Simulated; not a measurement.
# MgTiTe3 (built on the sites of a database entry of BaTiO3), mode at Γ of 41.7i cm⁻¹, pattern of space group no. 6: energy from the parent against largest atomic shift, fitted and tested on a withheld row

System: MgTiTe3 (built on the sites of a database entry of BaTiO3), mode at Γ of 41.7i cm⁻¹, pattern of space group no. 6, 1 Mg, 1 Ti and 3 Te in the cell. Cell as run: a = 5.478, b = 5.478, c = 5.464 Å, angles 90.0, 90.0, 90.0°, 5 atoms. From the study “What MgTiTe3 (built on the sites of a database entry of BaTiO3) distorts into”.

Method: DFT PBE+D3(BJ), scalar-relativistic, plane waves, PAW. Settings shared by all rows: cutoff 420 eV, 8×8×8 k-mesh, Methfessel-Paxton occupations, smearing width 0.2 eV. Each path keeps the symmetry of its pattern, so a lower phase may lie along a pattern not tried. Spin-orbit coupling is left out, which can matter for the heavy elements here. The starting cell was built on a prototype and not taken from a measurement, so the phase need not exist.

Results; the value marked ? is withheld:

```
largest atomic shift (Å)  energy from the parent (meV/atom)
                       0                               0.00
                    0.04                                  ?
                    0.08                              -0.93
                    0.14                              -2.35
                    0.22                              -3.77
                    0.32                              -2.65
                    0.45                               7.16
```

Q: Fit the rows given and predict the energy from the parent at largest atomic shift = 0.04 Å.

**Law.** Measured from the parent, where it is zero, the energy is expanded in even powers of the amplitude, as for a mode whose two signs are alike. In symbols, E = c2 u² + c4 u⁴ + c6 u⁶, with energy from the parent in meV/atom.

**Fit.** Least squares on 5 rows gives c2 = -141.236, c4 = 1391.9 and c6 = -2567.35.

```
largest atomic shift (Å)  computed     fit  computed − fit
                    0.08     -0.93  -0.848          -0.082
                    0.14     -2.35  -2.253          -0.097
                    0.22     -3.77  -3.866           0.096
                    0.32     -2.65  -2.624          -0.026
                    0.45      7.16   7.158           0.002
```

The quadratic term is negative, so the parent is unstable along this mode; the fit's minimum lies at u = 0.247 Å, 4.02 meV/atom down.

**Prediction.** At largest atomic shift = 0.04 Å the law predicts -0.222 meV/atom. The computed value is -0.25 meV/atom, 0.028 below the prediction. The row lies between zero, where the law vanishes, and the first fitted row, so this is an interpolation. The miss is smaller than the rms residual of the fit, 0.072.

Measured cost of this study's runs, whether or not they are used above (PBE+D3(BJ), MgTiTe3, 5 atoms, cutoff 420 eV), all on 8 threads of Arm Neoverse V2, shared host:

| run | k-mesh | runs | wall time |
| --- | --- | --- | --- |
| SCF | 4×4×4 | 1 | 1.2 s |
| cell relaxation | 6×6×6 | 1 | 51 s |
| cell relaxation | 8×8×8 | 3 | 32 s to 3.6 min each |
| DFPT phonons | 8×8×8 | 1 | 1.9 min |
| SCF | 8×8×8 | 14 | 6.2 to 14 s each |
| cell relaxation | 8×8×6 | 1 | 81 s |
| DFPT phonons | 8×8×6 | 1 | 3.5 min |

[Logs are printed without paths, hosts, clocks, repeated set-up lines and the standing remarks that a program may print on its own settings, such as how far it seeks lower states.]

[Hosts, paths, dates, database ids (printed as entryN), source tags and the programs' standing remarks are cut or masked in the printed files.]
